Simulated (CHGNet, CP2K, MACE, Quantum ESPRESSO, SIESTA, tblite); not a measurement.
# Counterpoise by hand: MoTe2 on Pd(111) (40 atoms), CP2K double zeta, PBE+D3(BJ)

The cell holds 40 atoms (28 Pd, 4 Mo and 8 Te). Recipe: 1 layer(s) of MoTe2 at its own lattice constant on a slab of Pd(111) strained in the plane by up to 3.7 % to a common cell of 44 Å^2; gaps of 2.35 Å as starting values, 15 Å of vacuum, lowest layers held; not relaxed, displaced by a Gaussian of 0.01 Å. Lattice constants are starting values near those of PBE.

Calculated with CP2K 2026.2: PBE+D3(BJ); DZVP-UZH, GTH-PBE potentials, 600 Ry; k-points Γ. All runs use one cell and frozen positions; the face is 43.66 Å².

```
                                              run  free energy (eV)
                                       whole cell       -105669.431
                                 lower part alone        -96504.113
                                 upper part alone         -9160.736
lower part, with the upper part's basis functions        -96504.161
upper part, with the lower part's basis functions         -9161.082
```

**Question.** Find the interaction energy per area with and without counterpoise, and the basis set superposition error of each part.

**Working.**

Uncorrected: -105669.431 − (-96504.113) − (-9160.736) = -4.582 eV, or -105.0 meV/Å².

The added functions change the lower part by -96504.161 − (-96504.113) = -0.048 eV and the upper part by -9161.082 − (-9160.736) = -0.346 eV, both downwards, as a larger basis should.

Counterpoise: -105669.431 − (-96504.161) − (-9161.082) = -4.188 eV, or -95.9 meV/Å².

A plane-wave run of the same three cells (Quantum ESPRESSO, PBE+D3(BJ); plane waves, SSSP efficiency, 55/440 Ry; k-points Γ), whose basis doesn't follow the atoms, gives -4.999 eV, or -114.5 meV/Å². The uncorrected value lies 9.6 meV/Å² from it and the corrected one 18.6, on the same side. The dispersion terms, which don't depend on the basis, add -80.0 meV/Å² here and -80.5 in the plane-wave runs, so the programs' settings for them differ; with each taken off, the corrected value is -16.0 against -34.0 meV/Å².

Limits: the two programs also differ in potentials, and the geometry isn't a DFT minimum.

Wall times in the study that this comes from, which may hold more runs than are used here, on shared hosts:

| program | run | level | formula | atoms | k-mesh | basis | hardware | runs | wall time |
| --- | --- | --- | --- | --- | --- | --- | --- | --- | --- |
| Quantum ESPRESSO's pw.x | SCF | PBE+D3(BJ) | Te2MoPd7; Pd; Te2Mo | 12 to 40 | 1×1×1 | – | 4 MPI ranks of Arm Neoverse V1 | 7 | 64 s to 4.7 min each |

[Logs are printed without paths, hosts, clocks, repeated set-up lines and the standing remarks that a program may print on its own settings, such as how far it seeks lower states.]

[Hosts, paths, dates, database ids (printed as entryN), source tags and the programs' standing remarks are cut or masked in the printed files.]

[This study's Quantum ESPRESSO runs used version 7.5.]
